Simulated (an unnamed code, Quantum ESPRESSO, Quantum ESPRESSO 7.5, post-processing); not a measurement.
# 1T-SbSeI, 1 layer in an electric field

Aim: how 1T-SbSeI, 1 layer screens a field along its normal, and what the field does to its bands.

Program: Quantum ESPRESSO 7.5. Level of theory: plane-wave DFT, PBEsol, GBRV ultrasoft pseudopotentials (geometry and cross-check by the unnamed code with PAW datasets; geometry under PBE). Results are calculated unless marked as measured.

Most raw output is cut from this account.

## 1. The structure

The cell holds 3 atoms: 1 I, 1 Sb and 1 Se. Its edges and angles: a = 4.201 Å, b = 4.201 Å, c = 20.000 Å, α = 90.0°, β = 90.0°, γ = 120.0°. It derives from SbSeI. Vacuum lies along c.

Structure file:

```cif
data_structure
_symmetry_space_group_name_H-M 'P 1'
_symmetry_Int_Tables_number 1
_cell_length_a 4.2008
_cell_length_b 4.2008
_cell_length_c 19.9995
_cell_angle_alpha 90.000
_cell_angle_beta 90.000
_cell_angle_gamma 120.000
_cell_volume 305.64
loop_
_atom_site_label
_atom_site_type_symbol
_atom_site_fract_x
_atom_site_fract_y
_atom_site_fract_z
_atom_site_occupancy
I1 I 0.66667 0.33333 0.42501 1
Sb2 Sb 0.00000 0.00000 0.51125 1
Se3 Se 0.33333 0.66667 0.57499 1
```

This sheet is a model structure: its symmetry is held, and its stability is not tested here.

## 2. Geometry from the unnamed code

A relaxation in the unnamed code fixes the structure of this slab for the runs on it.

File input.yaml:

```yaml
crystal:
  lattice:
    - [4.20075, 0.0, 0.0]
    - [-2.100375, 3.6379562149, 0.0]
    - [0.0, 0.0, 19.999515353]
  atoms:
    - { symbol: I, position: [0.6666666667, 0.3333333333, 0.425010299] }
    - { symbol: Sb, position: [0.0, 0.0, 0.5112503338] }
    - { symbol: Se, position: [0.3333333333, 0.6666666667, 0.574989701] }
kpoints:
  mp_grid: { grid: [6, 6, 1] }
hamiltonian:
  xc: pbe
scf:
  occupations: { method: fermi_dirac, width: 0.05 }
  convergence: { dr2_threshold: 1.0e-08 }
efield:
  axis: 3
  dipole_correction: true
  ramp_position: 0.97
  ramp_width: 0.04
relax:
  f_tol: 0.01
  cell: { fix: [c, alpha, beta] }
output:
  write_potential: true
  write_density: true
  volumetric_format: npy
```

The run is started by

```sh
$ dft run input.yaml --threads 4 --pin off --max-ram 8192MiB --backend cpu --events-out ev --progress --plain --runs-dir out
```

It took 8.8 s on 4 threads of Arm Neoverse V2, shared host; peak memory 0.61 GiB; 31 s of CPU time.

Relaxation path:

```csv
step,energy less that of the first step (eV),largest force component (eV/Å),pressure (GPa),volume (Å³)
1,0.0000,2.0224,2.10,305.64
2,-0.4101,0.5256,0.42,309.49
3,-0.4580,0.1184,-0.01,303.19
4,-0.4595,0.0268,-0.02,301.75
5,-0.4596,0.0029,-0.01,301.34
6*,-0.4594,0.0029,-0.01,301.34
```

Relaxation steps marked * repeat the geometry before them on a plane-wave basis chosen anew for their cell, so energy and pressure can jump there.

Forces are held to the 6 operations that the run works with; a distortion that breaks them can't arise in this run.

```csv
cell as run,before,after,change
a (Å),4.201,4.171,-0.7 %
b (Å),4.201,4.171,-0.7 %
```

The atoms that moved most (Å, along periodic axes as changes of fractional coordinates times the final cell, across vacuum about the mean position):

```csv
atom,dx,dy,dz,length
I1,0.000,0.000,-0.321,0.321
Se3,0.000,0.000,0.258,0.258
Sb2,0.000,0.000,0.063,0.063
```

Final coordinates:

```cif
data_structure
_symmetry_space_group_name_H-M 'P 1'
_symmetry_Int_Tables_number 1
_cell_length_a 4.1711
_cell_length_b 4.1711
_cell_length_c 19.9995
_cell_angle_alpha 90.000
_cell_angle_beta 90.000
_cell_angle_gamma 120.000
_cell_volume 301.34
loop_
_atom_site_label
_atom_site_type_symbol
_atom_site_fract_x
_atom_site_fract_y
_atom_site_fract_z
_atom_site_occupancy
I1 I 0.66667 0.33333 0.40896 1
Sb2 Sb 0.00000 0.00000 0.51441 1
Se3 Se 0.33333 0.66667 0.58788 1
```

This step gave:

| Item | Value |
| --- | --- |
| free energy | -19467.3871 eV |
| Fermi energy | -0.9030 eV |
| gap by band count | 1.321 eV |
| symmetry operations | 6 |
| dipole along the normal | -0.002379 e·Å |
| vacuum level at the upper face over a Fermi level inside the gap | 5.027 eV |
| vacuum level at the lower face over a Fermi level inside the gap | 4.999 eV |

## 3. SCF with pw.x: no field

The zero-field run is the reference. tefield and dipfield are on already, so that all runs share k-points and boundary.

Level of this step: plane-wave DFT, PBEsol, GBRV ultrasoft pseudopotentials (Quantum ESPRESSO 7.5).

File f0.in:

```
&control
  prefix = 'f0'
  outdir = './out'
  pseudo_dir = './pseudo'
  calculation = 'scf'
  tprnfor = .true.
  tefield = .true.
  dipfield = .true.
/
&system
  ibrav = 0
  nat = 3
  ntyp = 3
  ecutwfc = 40
  ecutrho = 200
  occupations = 'smearing'
  smearing = 'fd'
  degauss = 0.004
  edir = 3
  emaxpos = 0.97
  eopreg = 0.04
  eamp = 0.0
/
&electrons
  conv_thr = 1e-09
  mixing_beta = 0.4
  electron_maxstep = 120
  mixing_mode = 'plain'
/
ATOMIC_SPECIES
  I   126.9045  i_pbesol_v1.uspp.F.UPF
  Sb  121.7600  sb_pbesol_v1.4.uspp.F.UPF
  Se  78.9710  se_pbesol_v1.uspp.F.UPF
CELL_PARAMETERS angstrom
  4.17109799147019 0.00000000000000 0.00000000000000
  -2.08554899573510 3.61227682228743 0.00000000000000
  0.00000000000000 0.00000000000000 19.99951535300000
ATOMIC_POSITIONS crystal
  I   0.666666666667 0.333333333333 0.408964072626
  Sb  0.000000000000 0.000000000000 0.514408974314
  Se  0.333333333333 0.666666666667 0.587877286860
K_POINTS automatic
  6 6 1 0 0 0
```

The run is started by

```sh
$ OMP_NUM_THREADS=1 mpirun -n 4 pw.x -nk 2 -in f0.in > f0.out
```

Read from the output:

| Property | Result |
| --- | --- |
| free energy | -3987.6875 eV |
| Fermi energy | -1.446 eV |
| dipole along the normal | -0.001936 e·Å |
| valence top, on the run's zero | -2.135 eV |
| conduction bottom, on the run's zero | -0.8703 eV |
| gap by band count | 1.265 eV |

The run needed 12 iterations to bring the estimated error under 1e-09 Ry; the largest force on any atom, held or free, is 0.26 eV/Å.

## 4. Potential by pp.x

plot_num = 11 writes the bare and Hartree potential. It leaves out exchange and correlation, which fade slowly, so it flattens close to the surface.

File f0.pot.in:

```
&inputpp
  prefix = 'f0'
  outdir = './out'
  filplot = 'f0.pot.dat'
  plot_num = 11
/
```

The run is started by

```sh
$ OMP_NUM_THREADS=1 mpirun -n 4 pp.x -in f0.pot.in > f0.pot.out
```

This step gave:

```
slope of the potential above                                          : 2.65e-5 eV/Å
upper vacuum line continued to the top atoms, over the valence top    : 5.782 eV
slope of the potential below                                          : -3.20e-5 eV/Å
lower vacuum line continued to the bottom atoms, over the valence top : 5.759 eV
vacuum level at the upper face over the valence top of the mesh       : 5.783 eV
vacuum level at the lower face over the valence top of the mesh       : 5.759 eV
```

The vacuum is flat to 0.1 meV/Å, so its level is well defined. Inside the slab the curve depends on the local part of the pseudopotentials; only the vacuum level has a meaning of its own.

## 5. Band structure: no field

The density is frozen and the levels are solved along a path.

f0.bands.in is the input of step 3 with these lines changed:

```diff
@@ -1,7 +1,6 @@
 &control
-  prefix = 'f0'
+  prefix = 'f0.bands'
   outdir = './out'
   pseudo_dir = './pseudo'
-  calculation = 'scf'
-  tprnfor = .true.
+  calculation = 'bands'
   tefield = .true.
@@ -22,8 +21,9 @@
   eamp = 0.0
+  nbnd = 20
 /
 &electrons
-  conv_thr = 1e-09
+  conv_thr = 1e-07
   mixing_beta = 0.4
   electron_maxstep = 120
-  mixing_mode = 'plain'
+  mixing_mode = 'local-TF'
 /
@@ -41,3 +41,7 @@
   Se  0.333333333333 0.666666666667 0.587877286860
-K_POINTS automatic
-  6 6 1 0 0 0
+K_POINTS crystal_b
+4
+  0.0000000000 0.0000000000 0.0000000000 14
+  0.5000000000 0.0000000000 0.0000000000 14
+  0.3333333333 0.3333333333 0.0000000000 14
+  0.0000000000 0.0000000000 0.0000000000 1
```

The run is started by

```sh
$ cp -r out/f0.save out/f0.bands.save
$ cp out/f0.xml out/f0.bands.xml
$ OMP_NUM_THREADS=1 mpirun -n 4 pw.x -nk 4 -in f0.bands.in > f0.bands.out
```

Numbers from this step:

| Quantity | Value |
| --- | --- |
| valence top, on the run's zero | -2.093 eV |
| gap by band count | 1.223 eV |

Band numbers count within the set of bands kept for display. The electronic bands at the labelled points (eV, zero at the highest filled level of the SCF mesh; v1 is the highest filled band, c1 the lowest empty one):

```csv
point,v4,v3,v2,v1,c1,c2,c3,c4
Γ,-1.55,-0.70,-0.70,-0.54,1.27,2.10,2.10,5.05
halfway,-2.31,-1.47,-0.83,-0.26,1.84,2.79,3.08,5.37
M,-2.80,-1.56,-1.05,-0.93,1.98,3.15,3.33,4.83
halfway,-2.88,-1.51,-1.48,-0.49,2.63,2.99,3.36,5.53
K,-3.43,-1.55,-1.50,-0.43,3.00,3.02,3.56,7.06
halfway,-2.09,-1.59,-1.14,-0.05,2.16,2.84,3.04,5.66
Γ,-1.55,-0.70,-0.70,-0.54,1.27,2.10,2.10,5.05
```

Along this path the valence top lies between K and Γ and the conduction bottom at Γ.

## 6. Ground state: field 0.1 V/Å

eamp is the field in Hartree atomic units (1 a.u. = 51.42 V/Å). With dipfield on, it is the field in the vacuum beside an isolated sheet. The run starts from the density of the one before.

f1.in is the input of step 3 with these lines changed:

```diff
@@ -1,3 +1,3 @@
 &control
-  prefix = 'f0'
+  prefix = 'f1'
   outdir = './out'
@@ -21,3 +21,3 @@
   eopreg = 0.04
-  eamp = 0.0
+  eamp = 0.00194469
 /
@@ -28,2 +28,3 @@
   mixing_mode = 'plain'
+  startingpot = 'file'
 /
```

The run is started by

```sh
$ cp -r out/f0.save out/f1.save
$ OMP_NUM_THREADS=1 mpirun -n 4 pw.x -nk 2 -in f1.in > f1.out
```

Read from the output:

```
free energy                          : -3987.6897 eV
Fermi energy                         : -1.438 eV
dipole along the normal              : 0.04555 e·Å
valence top, on the run's zero       : -2.124 eV
conduction bottom, on the run's zero : -0.8665 eV
gap by band count                    : 1.257 eV
```

The dipole goes from -0.0019 to 0.0456 e Å, 0.4749 e Å per V/Å.

## 7. Electrostatic potential

File f1.pot.in:

```
&inputpp
  prefix = 'f1'
  outdir = './out'
  filplot = 'f1.pot.dat'
  plot_num = 11
/
```

The run is started by

```sh
$ OMP_NUM_THREADS=1 mpirun -n 4 pp.x -in f1.pot.in > f1.pot.out
```

This step gave:

* slope of the potential above: 0.1000 eV/Å
* upper vacuum line continued to the top atoms, over the valence top: 5.679 eV
* slope of the potential below: 0.09996 eV/Å
* lower vacuum line continued to the bottom atoms, over the valence top: 5.868 eV

The slope in the vacuum is 0.100 eV/Å for an applied 0.10 V/Å, as it should be.

## 8. SCF with pw.x: field 0.2 V/Å

f2.in is the input of step 6 with these lines changed:

```diff
@@ -1,3 +1,3 @@
 &control
-  prefix = 'f1'
+  prefix = 'f2'
   outdir = './out'
@@ -21,3 +21,3 @@
   eopreg = 0.04
-  eamp = 0.00194469
+  eamp = 0.00388938
 /
```

The run is started by

```sh
$ cp -r out/f0.save out/f2.save
$ OMP_NUM_THREADS=1 mpirun -n 4 pw.x -nk 2 -in f2.in > f2.out
```

Numbers from this step:

| Property | Result |
| --- | --- |
| free energy | -3987.6966 eV |
| Fermi energy | -1.432 eV |
| dipole along the normal | 0.09310 e·Å |
| valence top, on the run's zero | -2.113 eV |
| conduction bottom, on the run's zero | -0.8636 eV |
| gap by band count | 1.249 eV |

The dipole goes from -0.0019 to 0.0931 e Å, 0.4752 e Å per V/Å.

## 9. Electrostatic potential

File f2.pot.in:

```
&inputpp
  prefix = 'f2'
  outdir = './out'
  filplot = 'f2.pot.dat'
  plot_num = 11
/
```

The run is started by

```sh
$ OMP_NUM_THREADS=1 mpirun -n 4 pp.x -in f2.pot.in > f2.pot.out
```

This step gave:

* slope of the potential above: 0.2000 eV/Å
* upper vacuum line continued to the top atoms, over the valence top: 5.576 eV
* slope of the potential below: 0.2000 eV/Å
* lower vacuum line continued to the bottom atoms, over the valence top: 5.978 eV

The slope in the vacuum is 0.200 eV/Å for an applied 0.20 V/Å, as it should be.

## 10. Bands along a path: field 0.2 V/Å

f2.bands.in is the input of step 5 with these lines changed:

```diff
@@ -1,3 +1,3 @@
 &control
-  prefix = 'f0.bands'
+  prefix = 'f2.bands'
   outdir = './out'
@@ -20,3 +20,3 @@
   eopreg = 0.04
-  eamp = 0.0
+  eamp = 0.00388938
   nbnd = 20
```

The run is started by

```sh
$ cp -r out/f2.save out/f2.bands.save
$ cp out/f2.xml out/f2.bands.xml
$ OMP_NUM_THREADS=1 mpirun -n 4 pw.x -nk 4 -in f2.bands.in > f2.bands.out
```

Numbers from this step:

* valence top, on the run's zero: -2.070 eV
* gap by band count: 1.207 eV

Band numbers count within the set of bands kept for display. The electronic bands at the labelled points (eV, zero at the highest filled level of the SCF mesh; v1 is the highest filled band, c1 the lowest empty one):

```csv
point,v4,v3,v2,v1,c1,c2,c3,c4
Γ,-1.55,-0.72,-0.72,-0.52,1.25,2.10,2.10,4.54
halfway,-2.31,-1.48,-0.84,-0.27,1.83,2.78,3.07,5.20
M,-2.81,-1.57,-1.06,-0.93,1.97,3.15,3.33,4.82
halfway,-2.88,-1.53,-1.49,-0.50,2.63,2.99,3.36,5.52
K,-3.44,-1.57,-1.51,-0.44,3.00,3.02,3.55,7.07
halfway,-2.09,-1.61,-1.15,-0.06,2.16,2.83,3.04,5.45
Γ,-1.55,-0.72,-0.72,-0.52,1.25,2.10,2.10,4.54
```

Upper empty bands that drop with the field can be states of the vacuum, held by the sawtooth; they depend on the cell's width.

Along this path the valence top lies between K and Γ and the conduction bottom at Γ.

## 11. SCF with pw.x: field -0.2 V/Å

f3.in is the input of step 8 with these lines changed:

```diff
@@ -1,3 +1,3 @@
 &control
-  prefix = 'f2'
+  prefix = 'f3'
   outdir = './out'
@@ -21,3 +21,3 @@
   eopreg = 0.04
-  eamp = 0.00388938
+  eamp = -0.00388938
 /
```

The run is started by

```sh
$ cp -r out/f0.save out/f3.save
$ OMP_NUM_THREADS=1 mpirun -n 4 pw.x -nk 2 -in f3.in > f3.out
```

This step gave:

| Quantity | Value |
| --- | --- |
| free energy | -3987.6974 eV |
| Fermi energy | -1.463 eV |
| dipole along the normal | -0.09706 e·Å |
| valence top, on the run's zero | -2.161 eV |
| conduction bottom, on the run's zero | -0.8810 eV |
| gap by band count | 1.280 eV |

The dipole goes from -0.0019 to -0.0971 e Å, 0.4756 e Å per V/Å.

## 12. Potential by pp.x

File f3.pot.in:

```
&inputpp
  prefix = 'f3'
  outdir = './out'
  filplot = 'f3.pot.dat'
  plot_num = 11
/
```

The run is started by

```sh
$ OMP_NUM_THREADS=1 mpirun -n 4 pp.x -in f3.pot.in > f3.pot.out
```

Numbers from this step:

```
slope of the potential above                                          : -0.2000 eV/Å
upper vacuum line continued to the top atoms, over the valence top    : 5.995 eV
slope of the potential below                                          : -0.2000 eV/Å
lower vacuum line continued to the bottom atoms, over the valence top : 5.545 eV
```

The slope in the vacuum is -0.200 eV/Å for an applied -0.20 V/Å, as it should be.

Each curve counts from the valence top of its own run.

The runs together. Table of potential energy by z:

```csv
z (Å),potential at 0 V/Å (eV),potential at 0.1 V/Å (eV),potential at 0.2 V/Å (eV),potential at -0.2 V/Å (eV)
0,5.77,5.41,5.06,6.47
1,5.76,5.15,4.54,6.98
2,5.76,5.25,4.74,6.78
3,5.76,5.35,4.94,6.58
4,5.76,5.45,5.14,6.38
5,5.76,5.55,5.34,6.18
6,5.68,5.57,5.46,5.91
7,4.23,4.19,4.15,4.30
8,-9.85,-9.86,-9.87,-9.83
9,-0.775,-0.782,-0.789,-0.761
10,-7.71,-7.71,-7.72,-7.70
11,-4.73,-4.74,-4.74,-4.73
12,-6.46,-6.45,-6.45,-6.47
13,4.90,4.94,4.98,4.82
14,5.74,5.86,5.98,5.49
15,5.78,6.00,6.22,5.34
16,5.78,6.10,6.42,5.15
17,5.78,6.20,6.62,4.95
18,5.78,6.30,6.82,4.75
19,5.78,6.40,7.02,4.55
```

## 13. Band structure: field -0.2 V/Å

f3.bands.in is the input of step 10 with these lines changed:

```diff
@@ -1,3 +1,3 @@
 &control
-  prefix = 'f2.bands'
+  prefix = 'f3.bands'
   outdir = './out'
@@ -20,3 +20,3 @@
   eopreg = 0.04
-  eamp = 0.00388938
+  eamp = -0.00388938
   nbnd = 20
```

The run is started by

```sh
$ cp -r out/f3.save out/f3.bands.save
$ cp out/f3.xml out/f3.bands.xml
$ OMP_NUM_THREADS=1 mpirun -n 4 pw.x -nk 4 -in f3.bands.in > f3.bands.out
```

Read from the output:

* valence top, on the run's zero: -2.118 eV
* conduction bottom, on the run's zero: -0.8812 eV
* gap by band count: 1.237 eV

Band numbers count within the set of bands kept for display. The electronic bands at the labelled points (eV, zero at the highest filled level of the SCF mesh; v1 is the highest filled band, c1 the lowest empty one):

```csv
point,v4,v3,v2,v1,c1,c2,c3,c4
Γ,-1.55,-0.68,-0.68,-0.56,1.28,2.10,2.10,4.65
halfway,-2.31,-1.47,-0.81,-0.26,1.84,2.79,3.08,5.24
M,-2.80,-1.54,-1.03,-0.93,1.99,3.15,3.33,4.84
halfway,-2.87,-1.49,-1.47,-0.48,2.63,3.00,3.36,5.53
K,-3.42,-1.53,-1.50,-0.42,3.00,3.03,3.56,7.01
halfway,-2.09,-1.57,-1.12,-0.05,2.16,2.85,3.04,5.49
Γ,-1.55,-0.68,-0.68,-0.56,1.28,2.10,2.10,4.65
```

Upper empty bands that drop with the field can be states of the vacuum, held by the sawtooth; they depend on the cell's width.

Along this path the valence top lies between K and Γ and the conduction bottom at Γ.

## 14. Valence density

plot_num = 0 writes the valence density.

File f0.rho.in:

```
&inputpp
  prefix = 'f0'
  outdir = './out'
  filplot = 'f0.rho.dat'
  plot_num = 0
/
```

The run is started by

```sh
$ OMP_NUM_THREADS=1 mpirun -n 4 pp.x -in f0.rho.in > f0.rho.out
```

Read from the output:

| Quantity | Value |
| --- | --- |
| electrons by integration | 28.00 e |

Mean over planes. Valence density, planar mean against z:

```csv
z (Å),"valence density, planar mean (e/Å³)"
4,9.2e-6
5,1.8e-4
6,0.00378
7,0.0712
8,0.230
9,0.209
10,0.701
11,0.336
12,0.219
13,0.0430
14,0.00218
15,1.2e-4
16,6.3e-6
```

Valence density in the ca plane at fractional y = 0.000, with atoms of Sb within 0.2 Å of it. It is the smooth field of the valence electrons, not physical close to the nuclei.

Values in units of 1e0 e/Å³, 6 rows by 16 columns, each cell a mean:
```
0.0 0.0 0.0 0.0 0.0 0.0 0.0 0.1 1.5 5.1 0.3 0.0 0.0 0.0 0.0 0.0
0.0 0.0 0.0 0.0 0.0 0.0 0.1 0.1 0.2 0.4 0.2 0.1 0.0 0.0 0.0 0.0
0.0 0.0 0.0 0.0 0.0 0.0 0.2 0.3 0.1 0.1 0.2 0.1 0.0 0.0 0.0 0.0
0.0 0.0 0.0 0.0 0.0 0.0 0.2 0.2 0.1 0.1 0.2 0.1 0.0 0.0 0.0 0.0
0.0 0.0 0.0 0.0 0.0 0.0 0.1 0.1 0.4 0.8 0.2 0.0 0.0 0.0 0.0 0.0
0.0 0.0 0.0 0.0 0.0 0.0 0.0 0.1 2.3 8.2 0.3 0.0 0.0 0.0 0.0 0.0
```
Columns run along c (16.0 Å, from fractional 0.06 to 0.86 of the cell), rows up along a (4.2 Å). Atoms in or near the plane, at fractional coordinates: Sb at (0.51, 0.00).

The density integrates to 28.000 electrons, as the 28 of the input ask.

## 15. Density by pp.x

File f2.rho.in:

```
&inputpp
  prefix = 'f2'
  outdir = './out'
  filplot = 'f2.rho.dat'
  plot_num = 0
/
```

The run is started by

```sh
$ OMP_NUM_THREADS=1 mpirun -n 4 pp.x -in f2.rho.in > f2.rho.out
```

## 16. Charge moved by a field of 0.2 V/Å

Read from the output:

```
largest charge moved across a plane : 0.001128 e/Å²
dipole step                         : -1.141 eV
```

The planar mean by z:

z (Å), planar mean (e/Å³) and a bar from the least value:
```
        2    0.00000 ##############
        3    0.00000 ##############
        4    0.00000 ##############
        5    0.00002 ##############
        6    0.00019 ##################
        7    0.00070 ##############################
        8    0.00021 ###################
        9   -0.00001 ##############
       10    0.00005 ###############
       11   -0.00007 ############
       12   -0.00028 #######
       13   -0.00060 
       14   -0.00013 ###########
       15   -0.00002 ##############
       16    0.00000 ##############
       17    0.00000 ##############
       18    0.00000 ##############
```

Running integral, electrons below z against z:

```csv
z (Å),"running integral, electrons below z (e/Å²)"
2,1.2e-8
3,1.2e-7
4,1.2e-6
5,1.2e-5
6,1.0e-4
7,5.8e-4
8,0.00102
9,0.00108
10,0.00105
11,0.00112
12,9.1e-4
13,3.7e-4
14,5.4e-5
15,6.0e-6
16,5.8e-7
17,5.5e-8
```

## 17. Polarisability from the dipole between 0 and 0.1 V/A

This step gave:

| Item | Value |
| --- | --- |
| change of slope in the vacuum | 0.09999 eV/Å |
| polarisability a cell | 6.839 Å³ |
| sheet polarisability 4πα/A | 5.704 Å |

(Part 1 of 2 ends here.)

[Logs are printed without paths, hosts, clocks, repeated set-up lines and the standing remarks that a program may print on its own settings, such as how far it seeks lower states.]

[Hosts, paths, dates, database ids (printed as entryN), source tags and the programs' standing remarks are cut or masked in the printed files.]

[Maps of the electrostatic potential energy from the unnamed code leave out the sawtooth potential of an applied field or a dipole correction, so their vacuum need not be flat; planar profiles and work functions include it.]
